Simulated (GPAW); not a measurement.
# Calculated records

```json
{"subject": "A 3-layer slab of Rh(100): converging a work function", "lattice_ang": [[2.687, 0.0, 0.0], [0.0, 2.687, 0.0], [0.0, 0.0, 21.8]], "atoms": [["Rh", 0.0, 0.0, 0.4128], ["Rh", 0.5, 0.5, 0.4989], ["Rh", 1.0, 0.0, 0.5847]], "method": "GPAW, PAW setups; slab in vacuum (and 1 further level or step)", "program": "GPAW 26.7.0", "settings_of_one_run": "mode pw, cutoff 400 eV, PBE, k mesh (12, 12), fermi-dirac smearing, smearing width 0.1 eV, nbands 140, dipole on, probe 6.8 Å", "cost": "10 runs, 9.2 min in all on 1 thread of Intel Xeon Platinum 8559C (Emerald Rapids), shared host (the runs of this entry)", "notes": "The slab is only 3.7 Å thick between its outer nuclei, so the values belong to this film more than to the surface of the bulk metal. The in-plane lattice was kept as typed, which isn’t the functional’s own and leaves some strain; spin-orbit coupling and temperature are left out.", "results": {"work_function_both_faces": "4.95 eV", "dipole_along_the_normal": "-1.0e-4 e Å"}}
```

[Logs are printed without paths, hosts, clocks, repeated set-up lines and the standing remarks that a program may print on its own settings, such as how far it seeks lower states.]

[Hosts, paths, dates, database ids (printed as entryN), source tags and the programs' standing remarks are cut or masked in the printed files.]
